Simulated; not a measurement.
# MgSnO3 (model cell, started as cubic perovskite with Sn in the octahedra): from the cell to its phonons, part 2 of 2

Aim: the vibrations of MgSnO3 (model cell, started as cubic perovskite with Sn in the octahedra), their spectra, and whether the structure is stable.

DFT PBEsol, scalar-relativistic, plane waves, PAW; PAW set soft_1.

So far. Step 6 (Tight relaxation, k-mesh 12×12×12): The forces vanish by symmetry and the pressure is 0.001 GPa, within the tolerances set. The cell now holds 12.66 Å³/atom. Step 7 (Linear response at the zone centre): Before it was imposed, the acoustic sum rule was missed by 1.3e-4 eV/Å² and the charge sum rule by 0.0038 e. Small misses are needed for a sound result but don't prove that mesh and cutoff are converged. The relaxed cell has a = 3.986 Å (conventional setting).

The structure was built from a prototype and need not be the compound's stable phase.

## (8) Response at finite wavevector

Stability and thermal properties need the whole zone. Linear response on a 2×2×2 q mesh gives force constants as far as a supercell of that size would, and the tensors from the zone-centre run are typed in so that the long-range dipole term is interpolated apart.

Input file input.yaml:

```yaml
crystal:
  lattice:
    - [3.9858775945, 0.0, 0.0]
    - [0.0, 3.9858775945, 0.0]
    - [0.0, 0.0, 3.9858775945]
  atoms:
    - { symbol: Mg, position: [0.0, 0.0, 0.0] }
    - { symbol: Sn, position: [0.5, 0.5, 0.5] }
    - { symbol: O, position: [0.5, 0.5, 0.0] }
    - { symbol: O, position: [0.5, 0.0, 0.5] }
    - { symbol: O, position: [0.0, 0.5, 0.5] }
kpoints:
  mp_grid: { grid: [12, 12, 12] }
hamiltonian:
  xc: pbesol
  pseudopotentials: { kind: paw, paw: { folder: soft_1 }, xc_functional: pbe }
scf:
  occupations: { method: fixed }
output:
  eigenvalues: true
phonons:
  method: dfpt
  qmesh: [2, 2, 2]
  temperatures: { t_max: 1000, t_step: 50 }
  qpath:
    path:
      - [[0.0, 0.0, 0.0], [0.0, 0.5, 0.0], [0.5, 0.5, 0.0], [0.0, 0.0, 0.0], [0.5, 0.5, 0.5], [0.0, 0.5, 0.0]]
      - [[0.5, 0.5, 0.5], [0.5, 0.5, 0.0]]
    npoints: 10
  non_analytic_term:
    high_frequency_dielectric_tensor: [[4.2923, 0.0, 0.0], [0.0, 4.2923, 0.0], [0.0, 0.0, 4.2923]]
    born_effective_charges:
      - { species: Mg, tensor: [[2.6599, 0.0, 0.0], [0.0, 2.6599, 0.0], [0.0, 0.0, 2.6599]] }
      - { species: Sn, tensor: [[3.9691, 0.0, 0.0], [0.0, 3.9691, 0.0], [0.0, 0.0, 3.9691]] }
      - { species: O, tensor: [[-1.7405, 0.0, 0.0], [0.0, -1.7405, 0.0], [0.0, 0.0, -3.1479]] }
      - { species: O, tensor: [[-1.7405, 0.0, 0.0], [0.0, -3.1479, 0.0], [0.0, 0.0, -1.7405]] }
      - { species: O, tensor: [[-3.1479, 0.0, 0.0], [0.0, -1.7405, 0.0], [0.0, 0.0, -1.7405]] }
    source: "zone-centre run at this cell"
```

Started as:

```console
> dft run input.yaml --threads 8 --pin off --max-ram 16384MiB --backend cpu --events-out ev --progress --plain --runs-dir out
```

Elapsed: 3.7 min, on 8 threads of Arm Neoverse V2, shared host; peak memory 1.6 GiB; 23 min of CPU time.

Numbers from this step:

| Property | Result |
| --- | --- |
| sum-rule residual before enforcement | 5.87e-5 eV/Å² |
| lowest frequency on the path | -325.5 cm⁻¹ |
| highest frequency on the path or at a solved wavevector | 891.3 cm⁻¹ |
| lowest mode on the q mesh (acoustic modes at Γ apart) | -325.4 cm⁻¹ |

Frequencies (cm⁻¹) solved at each irreducible wavevector; negative means imaginary. Frequencies by wavevector, by row:

| q in reciprocal lattice units | star | mode 1 | mode 2 | mode 3 | mode 4 | mode 13 | mode 14 | mode 15 |
| --- | --- | --- | --- | --- | --- | --- | --- | --- |
| 0 0 0 | 1 | -249.3 | -249.3 | -249.3 | -189 | 777.9 | 777.9 | 777.9 |
| 0 0 -0.5 | 3 | -227.1 | -227.1 | -151.2 | -151.2 | 779.2 | 779.2 | 834.2 |
| 0 -0.5 -0.5 | 3 | -322.9 | -242.7 | -242.7 | -144.8 | 651.6 | 781.6 | 864.8 |
| -0.5 -0.5 -0.5 | 1 | -325.4 | -325.4 | -325.4 | -223.1 | 649.7 | 649.7 | 891.2 |

Interpolated from a 2×2×2 q mesh, rough between the solved points, with the LO-TO term (at Γ the limit along the path; where Γ stands inside the path, tables give the limit on arrival). The phonon branches at the labelled points (cm⁻¹):

| point | branch 1 | branch 2 | branch 3 | branch 4 | branch 12 | branch 13 | branch 14 | branch 15 |
| --- | --- | --- | --- | --- | --- | --- | --- | --- |
| Γ | -249 | -249 | -189 | -189 | 316 | 778 | 778 | 858 |
| halfway | -239 | -239 | -170 | -167 | 333 | 778 | 778 | 847 |
| X | -227 | -227 | -151 | -151 | 360 | 779 | 779 | 834 |
| halfway | -279 | -222 | -204 | -202 | 369 | 704 | 780 | 863 |
| M | -323 | -243 | -243 | -145 | 362 | 652 | 782 | 865 |
| halfway | -261 | -223 | -220 | -174 | 345 | 729 | 780 | 867 |
| Γ | -249 | -249 | -189 | -189 | 316 | 778 | 778 | 858 |
| halfway | -251 | -251 | -248 | -185 | 358 | 727 | 727 | 884 |
| R | -326 | -326 | -326 | -223 | 349 | 650 | 650 | 891 |
| halfway | -275 | -274 | -228 | -218 | 371 | 690 | 725 | 884 |
| X | -227 | -227 | -151 | -151 | 360 | 779 | 779 | 834 |
| jump to R | -326 | -326 | -326 | -223 | 349 | 650 | 650 | 891 |
| halfway | -324 | -272 | -272 | -208 | 359 | 651 | 709 | 887 |
| M | -323 | -243 | -243 | -145 | 362 | 652 | 782 | 865 |

The phonon density of states has structure finer than the step of the table below, so its rows give means over 50 cm⁻¹, whole bins alone (the curve runs from -325 to 895 cm⁻¹). Peaks (cm⁻¹: height): -245.0: 0.0481, -215.0: 0.0464, -165.0: 0.0345, 225.0: 0.0304, 365.0: 0.0566, 775.0: 0.0444, 865.0: 0.0319.

Tetrahedra on a 16×16×16 mesh, mean over bins of 10 cm-1. Interpolated from a 2×2×2 q mesh, rough between the solved points. Table of phonon density of states by wavenumber; means over each step:

| wavenumber (cm⁻¹) | phonon density of states (1/cm⁻¹/cell) |
| --- | --- |
| -300 | 0.0119 |
| -250 | 0.0338 |
| -200 | 0.0344 |
| -150 | 0.0219 |
| -100 | 0.00435 |
| -50 | 0.00163 |
| 0 | 0.00150 |
| 50 | 0.00444 |
| 100 | 0.0103 |
| 150 | 0.0212 |
| 200 | 0.0251 |
| 250 | 0.0246 |
| 300 | 0.0163 |
| 350 | 0.0279 |
| 400 | 2.6e-4 |
| 450 | 0 |
| 500 | 0 |
| 550 | 0 |
| 600 | 0 |
| 650 | 0.00465 |
| 700 | 0.0110 |
| 750 | 0.0194 |
| 800 | 0.00495 |
| 850 | 0.0120 |

The partial phonon density of states has structure finer than the step of the table below, so its rows give means over 50 cm⁻¹, whole bins alone (the curve runs from -334 to 928 cm⁻¹). Peaks (cm⁻¹: height): Mg -214.6: 0.0234, 134.5: 0.00515; O -238.4: 0.0234, -159.0: 0.0249, 356.7: 0.0194, 769.3: 0.0246, 872.4: 0.0248; Sn 158.3: 0.0146, 205.9: 0.0146, 364.6: 0.0113.

Phonopy on the run's constants, 15x15x15 mesh, Gaussian sigma 9.0 cm-1. Interpolated from a 2×2×2 q mesh, rough between the solved points. Table of partial phonon density of states by wavenumber; means over each step; values in 1/cm⁻¹/cell:

| wavenumber (cm⁻¹) | Mg | O | Sn |
| --- | --- | --- | --- |
| -300 | 6.7e-4 | 0.0111 | 4.6e-6 |
| -250 | 0.0137 | 0.0197 | 4.5e-5 |
| -200 | 0.0165 | 0.0180 | 2.1e-4 |
| -150 | 0.00484 | 0.0161 | 5.4e-4 |
| -100 | 0.00157 | 0.00307 | 1.6e-4 |
| -50 | 8.5e-4 | 8.9e-4 | 7.8e-5 |
| 0 | 1.2e-4 | 1.1e-4 | 9.6e-5 |
| 50 | 0.00159 | 0.00167 | 0.00159 |
| 100 | 0.00308 | 0.00333 | 0.00465 |
| 150 | 0.00385 | 0.00488 | 0.0121 |
| 200 | 0.00290 | 0.00850 | 0.0137 |
| 250 | 0.00337 | 0.00940 | 0.0116 |
| 300 | 0.00312 | 0.00891 | 0.00463 |
| 350 | 0.00345 | 0.0148 | 0.00754 |
| 400 | 2.8e-4 | 0.00127 | 8.0e-4 |
| 450 | 0 | 0 | 0 |
| 500 | 0 | 0 | 0 |
| 550 | 0 | 0 | 0 |
| 600 | 0 | 2.6e-6 | 0 |
| 650 | 0 | 0.00475 | 4.8e-5 |
| 700 | 7.8e-6 | 0.0106 | 3.3e-4 |
| 750 | 1.0e-5 | 0.0171 | 0.00101 |
| 800 | 1.3e-6 | 0.00578 | 4.1e-4 |
| 850 | 9.0e-5 | 0.0111 | 3.7e-4 |
| 900 | 2.7e-5 | 0.00823 | 1.8e-4 |

Symmetry leaves 4 wavevectors to solve. The lowest mode among them, the acoustic zeros apart, lies at q = (-0.5, -0.5, -0.5) and is imaginary, 325.4i cm⁻¹, so the energy falls along it.

## (9) What came out

- space group after relaxation (within 0.01 Å): Pm-3m
- volume per atom: 12.7 Å³
- gap on the k-mesh: 0.974 eV
- highest optical mode at the zone centre (no LO-TO term): 778 cm⁻¹
- top of the zone-centre spectrum with the field: 859 cm⁻¹
- lowest optical zone-centre mode: -249 cm⁻¹
- mean high-frequency dielectric constant: 4.29
- largest Born charge (third of the trace): 3.97 e
- lowest mode on the q mesh (acoustic modes at Γ apart): -325 cm⁻¹
- highest frequency on the path or at a solved wavevector: 891 cm⁻¹
- imaginary modes on the 2×2×2 q mesh: yes

In words: Modes are clearly imaginary (beyond 10i cm⁻¹) at 4 of the 4 irreducible wavevectors, most at q = (-0.5, -0.5, -0.5) (325.4i cm⁻¹), so this structure is not a minimum of the energy. Without the field, the optical modes at Γ span -249 to 778 cm⁻¹ (negative means imaginary). The highest mode in this list at Γ, 777.9 cm⁻¹, is mostly motion of O (93 % of the kinetic energy). With the macroscopic field of the longitudinal modes the top of the zone-centre spectrum lies at 859 cm⁻¹, against 778 cm⁻¹ without it. Among the real modes, the strongest infrared line is at 778 cm⁻¹. The q mesh stands for a supercell only 8.0 Å across, so branches between the solved wavevectors are rough. Spin-orbit coupling is left out, which can matter for the heavy elements here. The PAW files were made for PBE and serve the other functionals too. The starting cell was built on a prototype and not taken from a measurement, so the phase need not exist. These are harmonic frequencies at zero temperature: anharmonic shifts, linewidths and thermal expansion are left out.

[Logs are printed without paths, hosts, clocks, repeated set-up lines and the standing remarks that a program may print on its own settings, such as how far it seeks lower states.]

[Hosts, paths, dates, database ids (printed as entryN), source tags and the programs' standing remarks are cut or masked in the printed files.]
